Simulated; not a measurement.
# Simulated STM of W(110)-(rectangular two-atom cell)-Cl, longbridge site, part 3 of 3

Wanted: filled- and empty-state images of W(110)-(rectangular two-atom cell)-Cl, longbridge site.

Plane-wave DFT, PBEsol, built-in PAW (the session's first sound run).

So far, work function, upper face (eV): step 2 (relaxing the slab) 4.11.

### 3. Band densities for the images (continued)

Level of this step: plane-wave DFT, PBEsol, built-in PAW; Tersoff-Hamann images.

Band density in the ca plane at fractional y = 0.000, with atoms of W and Cl within 0.2 Å of it.

Values in units of 1e-2 Å⁻³, 7 rows by 16 columns, each cell a mean:
```
3.1 2.4 0.2 0.5 1.6 1.4 0.6 1.2 1.0 2.1 0.4 0.0 0.0 0.0 0.0 0.0
1.4 0.6 0.7 0.5 0.7 0.7 0.6 1.8 0.5 0.7 0.2 0.0 0.0 0.0 0.0 0.0
1.1 0.7 1.6 1.3 0.4 0.4 2.9 3.1 1.0 0.2 0.1 0.0 0.0 0.0 0.0 0.0
0.9 1.0 2.1 2.3 0.4 0.4 3.6 3.1 1.4 0.2 0.0 0.0 0.0 0.0 0.0 0.0
1.2 0.6 1.3 0.9 0.4 0.4 2.0 2.8 0.8 0.2 0.1 0.0 0.0 0.0 0.0 0.0
1.7 0.9 0.5 0.4 1.0 0.9 0.5 1.5 0.5 1.2 0.2 0.0 0.0 0.0 0.0 0.0
3.3 2.8 0.2 0.6 1.9 1.6 0.6 1.1 1.2 1.9 0.4 0.0 0.0 0.0 0.0 0.0
```
Columns run along c (16.0 Å, from fractional 0.31 to 0.93 of the cell), rows up along a (4.5 Å). Atoms in or near the plane, at fractional coordinates: W at (0.33, 0.00), W at (0.41, 0.50), W at (0.50, 0.00), W at (0.58, 0.50), Cl at (0.66, 0.00).

Band density in the ca plane at fractional y = 0.000, with atoms of W and Cl within 0.2 Å of it.

Values in Å⁻³, 7 rows by 16 columns, each cell a mean:
```
0.10 0.06 0.01 0.01 0.04 0.04 0.01 0.02 0.02 0.04 0.01 0.00 0.00 0.00 0.00 0.00
0.06 0.02 0.02 0.01 0.02 0.02 0.01 0.04 0.01 0.02 0.00 0.00 0.00 0.00 0.00 0.00
0.04 0.02 0.04 0.03 0.01 0.01 0.06 0.07 0.02 0.00 0.00 0.00 0.00 0.00 0.00 0.00
0.04 0.03 0.05 0.06 0.01 0.01 0.08 0.08 0.03 0.00 0.00 0.00 0.00 0.00 0.00 0.00
0.05 0.02 0.03 0.02 0.01 0.01 0.04 0.06 0.01 0.00 0.00 0.00 0.00 0.00 0.00 0.00
0.07 0.03 0.01 0.01 0.02 0.02 0.01 0.03 0.01 0.03 0.00 0.00 0.00 0.00 0.00 0.00
0.11 0.07 0.01 0.02 0.05 0.05 0.01 0.02 0.03 0.04 0.01 0.00 0.00 0.00 0.00 0.00
```
Columns run along c (16.0 Å, from fractional 0.31 to 0.93 of the cell), rows up along a (4.5 Å). Atoms in or near the plane, at fractional coordinates: W at (0.33, 0.00), W at (0.41, 0.50), W at (0.50, 0.00), W at (0.58, 0.50), Cl at (0.66, 0.00).

Band density in the ca plane at fractional y = 0.000, with atoms of W and Cl within 0.2 Å of it.

Ten steps, logarithmic in the rise over the least value, from '0' (0.00 Å⁻³) to '9' (0.31 Å⁻³), each cell a mean:
```
99998655566788886555543667653100000000000000
89986655566668755456653467643100000000000000
88765556666667654456764245432100000000000000
87665567766666555678865323221000000000000000
77666778877665556789886432110000000000000000
77667888898665557898998532100000000000000000
77666788887665557899897532100000000000000000
77666668766665556688875422210000000000000000
88765557666666655567764234321000000000000000
88876555666667754456653356542100000000000000
89987655566678876555543567653100000000000000
99998755567888887555533665653100000000000000
```
Columns run along c (16.0 Å, from fractional 0.31 to 0.93 of the cell), rows up along a (4.5 Å). Atoms in or near the plane, at fractional coordinates: W at (0.33, 0.00), W at (0.41, 0.50), W at (0.50, 0.00), W at (0.58, 0.50), Cl at (0.66, 0.00).

By hand: a state at energy E under a flat barrier decays with κ = 0.512 √(barrier in eV) Å⁻¹. For the window at +0.3 V the mean barrier is 4.13 − (+0.15) = 3.98 eV, so κ = 1.02 Å⁻¹ for states at the zone centre; the fit gives 1.14 Å⁻¹. It is larger, as for states with momentum along the surface, which decay faster.

Over the biases and setpoints the corrugation runs from 0.25 to 0.45 Å.

### 4. A changed input

A run with a changed input: it repeats the earlier run that gave the images with kpoints.mp_grid.grid from [14, 20, 1] to [4, 5, 1]; its output block differs too.

The input, input.yaml:

```yaml
crystal:
  lattice:
    - [4.4689148571, 0.0, 0.0]
    - [0.0, 3.16, 0.0]
    - [0.0, 0.0, 25.8832768707]
  atoms:
    - { symbol: W, position: [0.0, 0.0, 0.328397368] }
    - { symbol: W, position: [0.5, 0.5, 0.328397368] }
    - { symbol: W, position: [0.0, 0.5, 0.4147255961] }
    - { symbol: W, position: [0.5, 0.0, 0.4147255961] }
    - { symbol: W, position: [0.0, 0.0, 0.4992441293] }
    - { symbol: W, position: [0.5, 0.5, 0.5022306098] }
    - { symbol: W, position: [0.0, 0.5, 0.5845810332] }
    - { symbol: W, position: [0.5, 0.0, 0.5841893934] }
    - { symbol: Cl, position: [0.0, 0.0, 0.6603881488] }
kpoints:
  mp_grid: { grid: [4, 5, 1] }
hamiltonian:
  xc: pbesol
scf:
  occupations: { method: fermi_dirac, width: 0.05 }
  convergence: { dr2_threshold: 1.0e-09 }
  n_extra_bands: 20
efield:
  axis: 3
  dipole_correction: true
  ramp_position: 0.97
  ramp_width: 0.06
output:
  band_densities: [{ e_range: [-1.0, 0] }, { e_range: [0, 1.0] }]
  write_potential: true
  write_density: true
  volumetric_format: npy
```

On the command line:

```bash
> dft run input.yaml --threads 2 --pin off --max-ram 3072MiB --backend cpu --events-out ev --progress --plain --runs-dir out
```

Numbers of over 12 decimals in the logs are rounded to 6 here.

The log of the run:

```text
[...]
Crystal: 9 atoms, lattice volume = 365.518 Å³
Basis set: ecut = 420 eV, 7163 PW (Γ)
Bands: 80, of which v1, the nominal top of the filled ones, is band 60 counted from 1 (59 counted from 0)
Symmetry: 4 space group operations
[...]
k-points: 9 of 20
[...]
SCF iter   1: F=—  HF=-83109.305418 eV  |F-HF|=—  |Δ(HF+E_count)|=         —  Δρ=8.87e-3  dr2=3.58e0  ethr=1.77e-3  p=0.030 e·Å  D=1.50e-2 V/Å  ΔV_dip=-0.39 eV  dr2_dipole=2.31e-1  V_vac-E_F(+/−)=4.78/5.17 eV  ⟨swp⟩=8.6  Hψ=3402  notcnv=0  defer=27
[...]
SCF iter  13: F=-83109.160340 eV  HF=-83109.160340 eV  |F-HF|=2.04e-10  |Δ(HF+E_count)|=   2.91e-9  Δρ=1.58e-7  dr2=8.69e-11  ethr=1.00e-12  p=0.050 e·Å  D=2.45e-2 V/Å  ΔV_dip=-0.63 eV  dr2_dipole=1.45e-11  V_vac-E_F(+/−)=4.25/4.89 eV  ⟨swp⟩=14.1  Hψ=2355  notcnv=0
SCF 1 converged in 13 iterations: F = -83109.160340 eV  dr2 = 8.69e-11
[...]
SCF converged after 13 iterations
Free energy (F): -83109.160340 eV
[...]
Internal energy: -83109.121697 eV  (E = F + TS)
E sigma→0 (E₀):  -83109.141018 eV
Entropy (-TS):   -0.038643 eV (-4.294 meV/atom)
Fermi energy:    5.531073 eV
Dipole field:    D = 0.024510 V/Å  (p = 0.049509 e·Å, saw-weighted, corrected)
Work function:   Φ+ = 4.2534 eV   Φ− = 4.8877 eV
[...]
--- Band table (eV; the first three rows and the last of 9) ---
  k-point 0: bands = [... 56 lower, 4.6768, 5.3418, 5.6850, 6.2230, 6.3872, 6.3894, 6.6740, 6.9009, ... 16 higher]
  k-point 1: bands = [... 56 lower, 4.5060, 4.8953, 5.5440, 5.9690, 6.2122, 6.4049, 6.5469, 6.6480, ... 16 higher]
  k-point 2: bands = [... 56 lower, 4.0008, 4.6112, 4.7594, 4.9674, 5.0949, 5.8423, 6.2422, 6.5144, ... 16 higher]
  k-point 8: bands = [... 56 lower, 5.2209, 5.5953, 5.5974, 6.6159, 6.9777, 7.0767, 7.1637, 7.4195, ... 16 higher]
--- Band densities, each state counted as filled ---
  window                                       electrons  max residual (eV)  cut levels
  e_range: [-1, 0]                              5.900000             2.3e-6           0
  e_range: [0, 1]                               7.800000             2.8e-4           0
```

It took 36 s on 2 threads of Arm Neoverse N1, shared host; peak memory 0.75 GiB; 70 s of CPU time.

```csv
quantity,this run,earlier run,difference
"work function, upper face (eV)",4.253,4.125,0.13
"work function, lower face (eV)",4.888,5.039,-0.15
dipole along the normal (e·Å),0.04951,0.07129,-0.022
decay constant at -1 V (Å⁻¹),1.194,1.188,0.0065
"corrugation at -1 V, setpoint from 3.5 Å (Å)",0.4634,0.4518,0.012
decay constant at +1 V (Å⁻¹),1.058,1.075,-0.017
"corrugation at +1 V, setpoint from 3.5 Å (Å)",0.08858,0.2518,-0.16
```

What moves beyond 0.01 in its unit (for the dipole 0.5 % and 5e-5 e·Å, for corrugations under 0.1 Å a tenth of their size): dipole along the normal (-0.0218 e·Å), corrugation at +1 V, setpoint from 3.5 Å (-0.163 Å), work function, lower face (-0.151 eV), work function, upper face (+0.128 eV) and decay constant at +1 V (-0.0169 Å⁻¹), among others.

The change shows in the results, which are not taken further.

### 5. A changed input

An input spoilt on purpose, to show how the run answers: it repeats the earlier run that gave the images with efield.amplitude to 0 and efield.dipole_correction from true to false, and scf.max_iter set to 100; its output block differs too.

input.yaml: that of step 4 with these lines changed.

```diff
@@ -16,3 +16,3 @@
 kpoints:
-  mp_grid: { grid: [4, 5, 1] }
+  mp_grid: { grid: [14, 20, 1] }
 hamiltonian:
@@ -23,7 +23,9 @@
   n_extra_bands: 20
+  max_iter: 100
 efield:
   axis: 3
-  dipole_correction: true
+  dipole_correction: false
   ramp_position: 0.97
   ramp_width: 0.06
+  amplitude: 0
 output:
```

The log of the run:

```text
Error: invalid value for `efield.amplitude`: is zero with dipole_correction: false — the section would apply nothing; set a non-zero amplitude, enable dipole_correction, or remove the block
```

The job ended after 0.03 s (2 threads; peak memory 0.031 GiB).

The program refused the input before any cycle.

The program's message: “Error: invalid value for `efield.amplitude`: is zero with dipole_correction: false — the section would apply nothing; set a non-zero amplitude, enable dipole_correction, or remove the block”

The fault put into the input: a field block that applies nothing.

### 6. What came out

```yaml
work_function: 4.13 eV
filled_states_sample_bias_minus_0p3_v_setpoint_the_mean_density_at_3p5_a: corrugation 0.38 Å, highest over Cl
filled_states_sample_bias_minus_1_v_setpoint_the_mean_density_at_3p5_a: corrugation 0.45 Å, highest over Cl
filled_states_sample_bias_minus_2_v_setpoint_the_mean_density_at_3p5_a: corrugation 0.44 Å, highest over Cl
empty_states_sample_bias_plus_0p3_v_setpoint_the_mean_density_at_3p5_a: corrugation 0.29 Å, highest over Cl
empty_states_sample_bias_plus_1_v_setpoint_the_mean_density_at_3p5_a: corrugation 0.25 Å, highest over Cl
empty_states_sample_bias_plus_2_v_setpoint_the_mean_density_at_3p5_a: corrugation 0.39 Å, highest over Cl
```

In words: The bright spots lie over Cl in the filled states and over Cl in the empty states, with corrugations from 0.25 to 0.45 Å. Between 3 and 5 Å the density falls as exp(−2κz) with κ from 0.97 to 1.20 Å⁻¹, so the current drops by a factor of 7.0 to 11 per ångström. The Tersoff-Hamann model takes an s-wave tip and leaves out forces between tip and sample. The in-plane cell was held at the value typed in, not relaxed. Spin-orbit coupling is left out, which matters for the bands of elements this heavy.

[Logs are printed without paths, hosts, clocks, repeated set-up lines and the standing remarks that a program may print on its own settings, such as how far it seeks lower states.]

[Hosts, paths, dates, database ids (printed as entryN), source tags and the programs' standing remarks are cut or masked in the printed files.]
